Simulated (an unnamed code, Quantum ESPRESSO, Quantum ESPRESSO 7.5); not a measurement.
# The work function of Fe(100), 5 layers, one monolayer of Si on bridge sites, level by level

How much energy does it take to lift an electron out of Fe(100), 5 layers, one monolayer of Si on bridge sites, and how far do the settings matter?

Calculated with Quantum ESPRESSO 7.5; plane-wave DFT, PBE, GBRV ultrasoft pseudopotentials (geometry and cross-check by the unnamed code with PAW datasets; geometry under PBE).

## (1) The starting structure

The cell holds 6 atoms: 5 Fe and 1 Si. Its edges and angles: a = 2.870 Å, b = 2.870 Å, c = 24.740 Å, α = 90.0°, β = 90.0°, γ = 90.0°. It derives from Fe. Vacuum lies along c.

## (2) Relaxation with the unnamed code

A relaxation in the unnamed code fixes the structure of this slab for the runs on it.

input.yaml reads:

```yaml
crystal:
  lattice:
    - [2.87, 0.0, 0.0]
    - [0.0, 2.87, 0.0]
    - [0.0, 0.0, 24.74]
  atoms:
    - { symbol: Fe, position: [0.0, 0.0, 0.3354890865], spin: 2.5 }
    - { symbol: Fe, position: [0.5, 0.5, 0.3934923201], spin: 2.5 }
    - { symbol: Fe, position: [0.0, 0.0, 0.4514955538], spin: 2.5 }
    - { symbol: Fe, position: [0.5, 0.5, 0.5094987874], spin: 2.5 }
    - { symbol: Fe, position: [0.0, 0.0, 0.567502021], spin: 2.5 }
    - { symbol: Si, position: [0.5, 0.0, 0.6467679574] }
magnetization:
  spin_polarized: true
kpoints:
  mp_grid: { grid: [8, 8, 1] }
hamiltonian:
  xc: pbe
scf:
  occupations: { method: fermi_dirac, width: 0.1 }
  convergence: { dr2_threshold: 1.0e-08 }
efield:
  axis: 3
  dipole_correction: true
  ramp_position: 0.97
  ramp_width: 0.04
relax:
  f_tol: 0.01
  constraints: [{ sites: [0, 1, 2] }]
output:
  write_potential: true
  write_density: true
  volumetric_format: npy
```

Command:

```console
> dft run input.yaml --threads 4 --pin off --max-ram 8192MiB --backend cpu --events-out ev --progress --plain --runs-dir out
```

Numbers of over 12 decimals in the logs are rounded to 6 here.

What it wrote:

```text
Engine: dft, aarch64-unknown-linux-gnu
Pseudopotentials: kind: paw
Pseudopotential: Fe, paw, valence charge 16, recommended cutoff 420 eV (normal), Fe.paw
Pseudopotential: Si, paw, valence charge 4, recommended cutoff 420 eV (normal), Si.paw
Functional definition: PBE
  parameter kappa = 0.804
  parameter beta = 0.066725
  exchange = pbe_x(kappa = kappa, mu = beta*pi^2/3)
  correlation = pbe_c(beta = beta)
Crystal: 6 atoms, lattice volume = 203.781 Å³
Basis set: ecut = 420 eV, 3991 PW (Γ), exchange–correlation on 40×40×360 points (8 copies of the dense FFT grid, shifted against one another)
Bands: 58, of which v1, the nominal top of the filled ones, is band 42 counted from 1 (41 counted from 0)
Symmetry: 4 space group operations
k-points: 25 of 64
Non-local potential: Fe, projectors of the file, l = 0: 3, l = 1: 2, l = 2: 3, l = 3: 1
Non-local potential: Si, projectors of the file, l = 0: 2, l = 1: 2, l = 2: 2
PAW form: soft (Blöchl's): semilocal exchange-correlation on the pseudo side does not see the compensation charge
PAW one-centre angular grid: Fe, 590 points (default); XC on 64 Gauss nodes
PAW one-centre angular grid: Si, 110 points (default); XC on 64 Gauss nodes
Initial density: superposition of atomic densities (neutral atoms: chi_scale 0, normalization atom)
Starting moments: Σ|m| = 12.5 μB on 5 of 6 sites
Initial wavefunctions: pseudopotential atomic-orbital guess
Functional: x = pbe(κ = 0.804, μ = 0.219515), c = pbe(β = 0.066725)
SCF iter   1: F=—  HF=-23034.413399 eV  |F-HF|=—  |Δ(HF+E_count)|=         —  Δρ=3.70e-2 (↑1.57e-2 ↓3.70e-2)  dr2=2.07e1  dr2_m=7.29e-1  M=12.095 μB ∫|m|=12.373 μB  β_m=1.00  ethr=3.10e-3  p=-0.000 e·Å  D=-3.15e-6 V/Å  ΔV_dip=0.00 eV  dr2_dipole=1.01e0  V_vac-E_F(+/−)=7.23/7.23 eV  ⟨swp⟩=11.0  Hψ=15103  notcnv=0  defer=22
Mixer restart at iter 1: flushing history
efield: sawtooth ramp at fractional position 0.9700 (set: `efield.ramp_position`, or a place that a band, a saddle search or an elastic batch's reference lends), width 0.0400; the density the first Hamiltonian is built on has a dipole p = -0.000 e·Å; the dipole correction subtracts the counter field D = -3.15e-6 V/Å, which shifts the + side's vacuum level by +0.00 eV against the − side's; the planar-averaged density in the ramp window peaks in size at 5.1e-6 e/Å³
preconditioner: auto → LDOS  [metal: Δε(μ)=0.003 eV  Ē_g=6.126 eV  σ=0.100 eV  W_gap=0.01  n_scr=46 (ndim 8)  ℏωp=17.3 eV  f_vac=0.549  D(μ)=7.53/eV (n_scr^D=64)]
spin=Collinear: LDOS preconditioning applied to the charge; magnetization (m = ρ↑ − ρ↓) channel mixes plain (no charge-response kernel on spin).
SCF iter   2: F=—  HF=-23033.038524 eV  |F-HF|=—  |Δ(HF+E_count)|=    1.37e0  Δρ=1.31e-2 (↑1.31e-2 ↓9.85e-3)  dr2=4.29e0  dr2_m=9.89e-2  M=12.162 μB ∫|m|=12.738 μB  β_m=0.36  ethr=3.10e-3  p=-0.027 e·Å  D=-2.36e-2 V/Å  ΔV_dip=0.58 eV  dr2_dipole=6.55e-2  V_vac-E_F(+/−)=6.45/5.87 eV  ⟨swp⟩=2.9  Hψ=5227  notcnv=0  defer=109
density mixer auto → msr1: a metal under ldos (density of states about μ 2.55 of a free-electron gas's, 46 screened modes)
SCF iter   3: F=—  HF=-23034.548468 eV  |F-HF|=—  |Δ(HF+E_count)|=    1.51e0  Δρ=5.91e-3 (↑5.91e-3 ↓3.90e-3)  dr2=3.26e-1  dr2_m=1.73e-2  M=12.092 μB ∫|m|=12.821 μB  β_m=0.43  ethr=3.10e-3  p=-0.044 e·Å  D=-3.89e-2 V/Å  ΔV_dip=0.96 eV  dr2_dipole=1.26e-2  V_vac-E_F(+/−)=5.71/4.75 eV  ⟨swp⟩=2.8  Hψ=4055  notcnv=0  defer=117
SCF iter   4: F=—  HF=-23035.388860 eV  |F-HF|=—  |Δ(HF+E_count)|=   8.40e-1  Δρ=3.63e-3 (↑3.63e-3 ↓2.95e-3)  dr2=1.64e-1  dr2_m=1.18e-2  M=12.131 μB ∫|m|=12.912 μB  β_m=0.60  ethr=3.88e-4  p=-0.048 e·Å  D=-4.22e-2 V/Å  ΔV_dip=1.05 eV  dr2_dipole=7.33e-2  V_vac-E_F(+/−)=5.29/4.25 eV  ⟨swp⟩=2.9  Hψ=4969  notcnv=0  defer=104
SCF iter   5: F=—  HF=-23035.676278 eV  |F-HF|=—  |Δ(HF+E_count)|=         —  Δρ=4.40e-3 (↑4.40e-3 ↓4.16e-3)  dr2=1.10e-1  dr2_m=2.90e-2  M=12.317 μB ∫|m|=13.090 μB  β_m=0.60  ethr=1.95e-4  p=-0.048 e·Å  D=-4.27e-2 V/Å  ΔV_dip=1.06 eV  dr2_dipole=5.60e-2  V_vac-E_F(+/−)=5.14/4.09 eV  ⟨swp⟩=2.3  Hψ=4834  notcnv=0  defer=104
SCF iter   6: F=—  HF=-23035.699953 eV  |F-HF|=—  |Δ(HF+E_count)|=   2.37e-2  Δρ=2.46e-3 (↑2.46e-3 ↓1.45e-3)  dr2=1.50e-2  dr2_m=6.63e-3  M=12.301 μB ∫|m|=13.084 μB  β_m=0.80  ethr=1.31e-4  p=-0.052 e·Å  D=-4.59e-2 V/Å  ΔV_dip=1.14 eV  dr2_dipole=7.06e-3  V_vac-E_F(+/−)=5.12/3.98 eV  ⟨swp⟩=2.0  Hψ=3535  notcnv=0  defer=106
SCF iter   7: F=—  HF=-23035.703572 eV  |F-HF|=—  |Δ(HF+E_count)|=         —  Δρ=9.75e-4 (↑9.75e-4 ↓8.35e-4)  dr2=2.38e-3  dr2_m=8.41e-4  M=12.308 μB ∫|m|=13.103 μB  β_m=0.80  ethr=1.78e-5  p=-0.054 e·Å  D=-4.80e-2 V/Å  ΔV_dip=1.19 eV  dr2_dipole=3.82e-5  V_vac-E_F(+/−)=5.09/3.90 eV  ⟨swp⟩=2.3  Hψ=4623  notcnv=0  defer=103
SCF iter   8: F=—  HF=-23035.704339 eV  |F-HF|=—  |Δ(HF+E_count)|=   7.67e-4  Δρ=1.08e-3 (↑1.08e-3 ↓3.25e-4)  dr2=3.62e-3  dr2_m=4.09e-4  M=12.294 μB ∫|m|=13.096 μB  β_m=0.59  ethr=2.84e-6  p=-0.055 e·Å  D=-4.89e-2 V/Å  ΔV_dip=1.21 eV  dr2_dipole=5.24e-4  V_vac-E_F(+/−)=5.09/3.88 eV  ⟨swp⟩=2.4  Hψ=5613  notcnv=0  defer=103
SCF iter   9: F=—  HF=-23035.703438 eV  |F-HF|=—  |Δ(HF+E_count)|=   9.01e-4  Δρ=1.43e-4 (↑1.43e-4 ↓1.34e-4)  dr2=2.92e-5  dr2_m=3.00e-5  M=12.301 μB ∫|m|=13.103 μB  β_m=0.72  ethr=2.84e-6  p=-0.055 e·Å  D=-4.90e-2 V/Å  ΔV_dip=1.21 eV  dr2_dipole=5.79e-6  V_vac-E_F(+/−)=5.08/3.87 eV  ⟨swp⟩=2.5  Hψ=5184  notcnv=0  defer=103
SCF iter  10: F=—  HF=-23035.703455 eV  |F-HF|=—  |Δ(HF+E_count)|=   1.77e-5  Δρ=8.48e-5 (↑8.48e-5 ↓7.28e-5)  dr2=3.08e-5  dr2_m=3.40e-6  M=12.303 μB ∫|m|=13.106 μB  β_m=0.61  ethr=3.48e-8  p=-0.055 e·Å  D=-4.92e-2 V/Å  ΔV_dip=1.22 eV  dr2_dipole=1.36e-6  V_vac-E_F(+/−)=5.08/3.86 eV  ⟨swp⟩=2.9  Hψ=5774  notcnv=0  defer=103
SCF iter  11: F=—  HF=-23035.703448 eV  |F-HF|=—  |Δ(HF+E_count)|=   7.28e-6  Δρ=2.54e-5 (↑2.54e-5 ↓2.49e-5)  dr2=6.66e-6  dr2_m=9.63e-7  M=12.304 μB ∫|m|=13.107 μB  β_m=0.76  ethr=3.48e-8  p=-0.056 e·Å  D=-4.93e-2 V/Å  ΔV_dip=1.22 eV  dr2_dipole=2.93e-6  V_vac-E_F(+/−)=5.08/3.86 eV  ⟨swp⟩=2.2  Hψ=4272  notcnv=0  defer=103
SCF iter  12: F=—  HF=-23035.703449 eV  |F-HF|=—  |Δ(HF+E_count)|=   1.29e-6  Δρ=2.68e-5 (↑2.68e-5 ↓7.81e-6)  dr2=2.14e-6  dr2_m=2.97e-7  M=12.304 μB ∫|m|=13.107 μB  β_m=0.64  ethr=7.93e-9  p=-0.056 e·Å  D=-4.93e-2 V/Å  ΔV_dip=1.22 eV  dr2_dipole=1.63e-7  V_vac-E_F(+/−)=5.08/3.86 eV  ⟨swp⟩=2.0  Hψ=3894  notcnv=0  defer=103
[...]
SCF iter   2: F=—  HF=-23035.743567 eV  |F-HF|=—  |Δ(HF+E_count)|=   9.71e-5  Δρ=1.02e-4 (↑1.02e-4 ↓8.31e-5)  dr2=2.31e-5  dr2_m=1.01e-5  M=11.455 μB ∫|m|=12.195 μB  β_m=0.36  ethr=1.80e-7  p=-0.058 e·Å  D=-5.19e-2 V/Å  ΔV_dip=1.28 eV  dr2_dipole=5.34e-6  V_vac-E_F(+/−)=5.11/3.83 eV  ⟨swp⟩=2.1  Hψ=4338  notcnv=0  defer=115
density mixer auto → msr1: a metal under ldos (density of states about μ 2.44 of a free-electron gas's, 46 screened modes)
SCF iter   3: F=—  HF=-23035.743568 eV  |F-HF|=—  |Δ(HF+E_count)|=   1.26e-7  Δρ=7.77e-5 (↑7.77e-5 ↓5.71e-5)  dr2=3.03e-6  dr2_m=7.04e-6  M=11.454 μB ∫|m|=12.195 μB  β_m=0.68  ethr=2.75e-8  p=-0.058 e·Å  D=-5.19e-2 V/Å  ΔV_dip=1.28 eV  dr2_dipole=1.05e-7  V_vac-E_F(+/−)=5.11/3.83 eV  ⟨swp⟩=2.0  Hψ=4042  notcnv=0  defer=115
SCF iter   4: F=—  HF=-23035.743575 eV  |F-HF|=—  |Δ(HF+E_count)|=   7.12e-6  Δρ=7.93e-5 (↑7.93e-5 ↓4.55e-5)  dr2=8.60e-6  dr2_m=5.63e-6  M=11.452 μB ∫|m|=12.193 μB  β_m=0.71  ethr=3.61e-9  p=-0.059 e·Å  D=-5.19e-2 V/Å  ΔV_dip=1.29 eV  dr2_dipole=2.16e-7  V_vac-E_F(+/−)=5.11/3.83 eV  ⟨swp⟩=2.8  Hψ=5377  notcnv=0  defer=115
SCF iter   5: F=—  HF=-23035.743573 eV  |F-HF|=—  |Δ(HF+E_count)|=   1.40e-6  Δρ=3.09e-5 (↑2.32e-5 ↓3.09e-5)  dr2=1.36e-6  dr2_m=1.11e-6  M=11.453 μB ∫|m|=12.193 μB  β_m=0.80  ethr=3.61e-9  p=-0.058 e·Å  D=-5.19e-2 V/Å  ΔV_dip=1.29 eV  dr2_dipole=1.78e-9  V_vac-E_F(+/−)=5.11/3.83 eV  ⟨swp⟩=2.8  Hψ=5526  notcnv=0  defer=115
SCF iter   6: F=—  HF=-23035.743574 eV  |F-HF|=—  |Δ(HF+E_count)|=   5.72e-7  Δρ=3.94e-5 (↑3.94e-5 ↓1.93e-5)  dr2=1.08e-6  dr2_m=1.43e-6  M=11.451 μB ∫|m|=12.191 μB  β_m=0.86  ethr=1.62e-9  p=-0.058 e·Å  D=-5.19e-2 V/Å  ΔV_dip=1.29 eV  dr2_dipole=2.17e-8  V_vac-E_F(+/−)=5.11/3.83 eV  ⟨swp⟩=2.8  Hψ=5578  notcnv=0  defer=115
SCF iter   7: F=—  HF=-23035.743574 eV  |F-HF|=—  |Δ(HF+E_count)|=   3.25e-7  Δρ=1.18e-5 (↑1.18e-5 ↓7.54e-6)  dr2=2.57e-7  dr2_m=1.08e-7  M=11.450 μB ∫|m|=12.191 μB  β_m=0.93  ethr=1.28e-9  p=-0.058 e·Å  D=-5.19e-2 V/Å  ΔV_dip=1.28 eV  dr2_dipole=3.28e-8  V_vac-E_F(+/−)=5.11/3.83 eV  ⟨swp⟩=2.3  Hψ=5067  notcnv=0  defer=115
SCF iter   8: F=—  HF=-23035.743574 eV  |F-HF|=—  |Δ(HF+E_count)|=   7.10e-8  Δρ=9.99e-6 (↑9.99e-6 ↓4.84e-6)  dr2=1.73e-7  dr2_m=7.93e-8  M=11.450 μB ∫|m|=12.190 μB  β_m=0.81  ethr=3.06e-10  p=-0.058 e·Å  D=-5.19e-2 V/Å  ΔV_dip=1.29 eV  dr2_dipole=8.24e-11  V_vac-E_F(+/−)=5.11/3.83 eV  ⟨swp⟩=2.4  Hψ=5122  notcnv=0  defer=115
SCF iter   9: F=—  HF=-23035.743574 eV  |F-HF|=—  |Δ(HF+E_count)|=   3.09e-8  Δρ=3.40e-6 (↑3.40e-6 ↓1.26e-6)  dr2=1.82e-8  dr2_m=6.81e-9  M=11.450 μB ∫|m|=12.190 μB  β_m=0.80  ethr=2.06e-10  p=-0.058 e·Å  D=-5.19e-2 V/Å  ΔV_dip=1.29 eV  dr2_dipole=7.01e-11  V_vac-E_F(+/−)=5.11/3.83 eV  ⟨swp⟩=2.7  Hψ=5313  notcnv=0  defer=114
SCF iter  10: F=—  HF=-23035.743574 eV  |F-HF|=—  |Δ(HF+E_count)|=   3.04e-9  Δρ=8.23e-7 (↑8.23e-7 ↓5.49e-7)  dr2=2.38e-9  dr2_m=4.12e-10  M=11.450 μB ∫|m|=12.190 μB  β_m=0.76  ethr=2.17e-11  p=-0.058 e·Å  D=-5.19e-2 V/Å  ΔV_dip=1.29 eV  dr2_dipole=2.86e-10  V_vac-E_F(+/−)=5.11/3.83 eV  ⟨swp⟩=2.6  Hψ=5068  notcnv=0  defer=114
SCF iter  11: F=—  HF=-23035.743574 eV  |F-HF|=—  |Δ(HF+E_count)|=   2.43e-9  Δρ=1.51e-6 (↑5.28e-7 ↓1.51e-6)  dr2=1.19e-8  dr2_m=8.68e-10  M=11.450 μB ∫|m|=12.190 μB  β_m=0.88  ethr=2.84e-12  p=-0.058 e·Å  D=-5.19e-2 V/Å  ΔV_dip=1.29 eV  dr2_dipole=1.10e-9  V_vac-E_F(+/−)=5.11/3.83 eV  ⟨swp⟩=2.4  Hψ=5210  notcnv=0  defer=114
SCF iter  12: F=-23035.743574 eV  HF=-23035.743574 eV  |F-HF|=1.01e-9  |Δ(HF+E_count)|=  1.35e-10  Δρ=4.21e-7 (↑4.21e-7 ↓3.75e-7)  dr2=1.13e-9  dr2_m=5.27e-11  M=11.450 μB ∫|m|=12.190 μB  ethr=2.84e-12  p=-0.058 e·Å  D=-5.19e-2 V/Å  ΔV_dip=1.29 eV  dr2_dipole=3.55e-11  V_vac-E_F(+/−)=5.11/3.83 eV  ⟨swp⟩=6.7  Hψ=16149  notcnv=0
SCF 5 converged in 12 iterations: F = -23035.743574 eV  dr2 = 1.13e-9
relax step   5: F+E_penalty+E_count = -23035.74357354 eV  Δ(F+E_penalty+E_count) = -3.480e-5 eV  max|allowed force component| = 6.405e-4 eV/Å  Δτ_max = 0.0026 Å  (12 SCF iters, accepted)
NSCF: frozen V_eff on 25 k-points
the band table was solved once a step of the walk had ended and its energy, with any forces and stress, was formed, with the checks that follow a solve (14654 applications of the Hamiltonian). They found nothing against the state; the energy, forces and stress were not computed again (output.eigenvalues in the input reference)
WARN: The output density's exchange-correlation potential varies sharply where the density is thin. Do not read a vacuum level from v_tot or v_xc, or from such a field of the output density. On a cell that repeats whose density bears no net charge and no dipole along the vacuum's axis use v_es (v_loc + v_h of the components); under efield.dipole_correction with no amplitude use v_es + v_field, which holds any externa [...]
SCF converged after 12 iterations
Magnetization: 11.4501 μB (47.7251 up, 36.2749 down)
Absolute magnetization: 12.1921 μB (∫|ρ↑−ρ↓|, with the PAW one-centre terms)
Spin contamination: 0.2851 ħ² per cell (⟨S²⟩ above its minimum at these occupations)
Per-site moments (μB) at R_I (Å): [(2.971976, 1.025266), (2.384028, 1.025266), (2.452043, 1.024346), (2.175737, 0.994684), (1.559698, 0.965307), (-0.035258, 0.965307)]
Free energy (F): -23035.743574 eV
Harris-Foulkes:  -23035.743574 eV  (|F-HF|=1.01e-9)
Internal energy: -23035.529812 eV  (E = F + TS)
E sigma→0 (E₀):  -23035.636693 eV
Entropy (-TS):   -0.213762 eV (-35.627 meV/atom)
Fermi energy:    3.106113 eV
Dipole field:    D = -0.051936 V/Å  (p = -0.058488 e·Å, saw-weighted, corrected)
Work function:   Φ+ = 5.1116 eV   Φ− = 3.8267 eV
Levels:          The Fermi level and band energies are counted from a zero that moves with the ramp; work functions are not
--- Per-component energies (eV) ---
  E_band       = -2299.271718
  E_kinetic    = 1783.765719
  E_local      = -164736.667383  (includes V_loc(G=0)·N_el)
  E_nonlocal   = 1126.174653
  E_hartree    = 80916.933627
  E_xc         = -638.941422
  E_vxc        = -797.939420  (∫ρ·V_xc dr)
  E_paw        = -7348.891052  (= ΣΔE_a)
  E_vpaw       = -1505.163585  (= ΣTr[D̂ρ^β])
  E_aug_tail   = 0.004121  (compensation charges beyond the density's cutoff)
  E_efield     = 0.001519  (sawtooth field / dipole correction)
  E_vefield    = -3.317515  (∫n·V_field dr)
  E_ewald      = 65862.090406
  E_smearing   = -0.213762  (= −TS)
  E_closure    = 0.000000  (closes the sum)
  Σ components = -23035.743574   (vs F -23035.743574, Δ=0.00e0)
--- Forces (eV/Å), atoms counted from 1 ---
  atom   1  Fe     0.00000000     0.00000000     0.41197903
  atom   2  Fe     0.00000000     0.00000000    -0.23501656
  atom   3  Fe     0.00000000     0.00000000    -0.17768498
  atom   4  Fe     0.00000000     0.00000000     0.00064046
  atom   5  Fe     0.00000000     0.00000000     0.00015365
  atom   6  Si     0.00000000     0.00000000    -0.00008970
  max |Σ_I F_I| component: 1.81e-5 eV/Å
--- Band table (eV; the first three rows and the last of 50) ---
  k-point 0 ↑: bands = [... 38 lower, 1.2114, 1.5142, 1.7798, 1.8409, 1.8686, 1.9173, 2.0955, 2.5526, ... 12 higher]
  k-point 1 ↑: bands = [... 38 lower, 1.4452, 1.4790, 1.5860, 1.7287, 1.9756, 2.0891, 2.2082, 2.4054, ... 12 higher]
  k-point 2 ↑: bands = [... 38 lower, 1.5071, 1.5191, 1.7175, 1.7750, 1.9101, 2.0290, 2.3078, 2.3471, ... 12 higher]
  k-point 24 ↓: bands = [... 38 lower, 4.3729, 4.5676, 4.6625, 4.7029, 4.8822, 4.9033, 4.9216, 4.9441, ... 12 higher]
--- Relaxed structure (5 steps of the walk, 5 accepted, 0 SCFs on fresh bases) ---
  F+E_penalty+E_count = -23035.74357354 eV   max|allowed force component| = 6.405e-4 eV/Å
  atoms:
    - { symbol: Fe, position: [0.0, 0.0, 0.335489] }
    - { symbol: Fe, position: [0.5, 0.5, 0.3934923201] }
    - { symbol: Fe, position: [0.0, 0.0, 0.451496] }
    - { symbol: Fe, position: [0.5, 0.5, 0.509343] }
    - { symbol: Fe, position: [0.0, 0.0, 0.561985] }
    - { symbol: Si, position: [0.5, 0.0, 0.636703] }
```

Run time: 2.1 min. Hardware: 4 threads of Arm Neoverse V1, shared host; peak memory 0.8 GiB.

Step by step:

```csv
step,energy less that of the first step (eV),largest force component (eV/Å)
1,0.0000,0.3267
2,-0.0181,0.2386
3,-0.0399,0.0409
4,-0.0401,0.0162
5,-0.0401,0.0006
```

The atoms that moved most (Å):

```csv
atom,dx,dy,dz,length
Si6,0.000,0.000,-0.249,0.249
Fe5,0.000,0.000,-0.136,0.136
```

The relaxed structure:

```xyz
6
Lattice="2.8700 0.0000 0.0000 0.0000 2.8700 0.0000 0.0000 0.0000 24.7400" Properties=species:S:1:pos:R:3
Fe    0.0000    0.0000    8.3000
Fe    1.4350    1.4350    9.7350
Fe    0.0000    0.0000   11.1700
Fe    1.4350    1.4350   12.6011
Fe    0.0000    0.0000   13.9035
Si    1.4350    0.0000   15.7520
```

The relaxation lowers the energy by 7 meV an atom. Held were the atoms numbered 1, 2 and 3; the forces quoted are those on the free ones.

Numbers from this step:

- free energy: -23035.7436 eV
- energy at zero smearing: -23035.6367 eV
- smearing term TS: 0.2138 eV
- Fermi energy: 3.106 eV
- magnetization: 11.45 μB
- absolute magnetization: 12.19 μB
- site moments: 2.972, 2.384, 2.452, 2.176, 1.560, -0.03526 μB
- symmetry operations: 4
- work function of the upper face: 5.112 eV
- work function of the lower face: 3.827 eV
- dipole along the normal: -0.05849 e·Å

(Part 1 of 8 ends here.)

[Logs are printed without paths, hosts, clocks, repeated set-up lines and the standing remarks that a program may print on its own settings, such as how far it seeks lower states.]

[Hosts, paths, dates, database ids (printed as entryN), source tags and the programs' standing remarks are cut or masked in the printed files.]

[Maps of the electrostatic potential energy from the unnamed code leave out the sawtooth potential of an applied field or a dipole correction, so their vacuum need not be flat; planar profiles and work functions include it.]
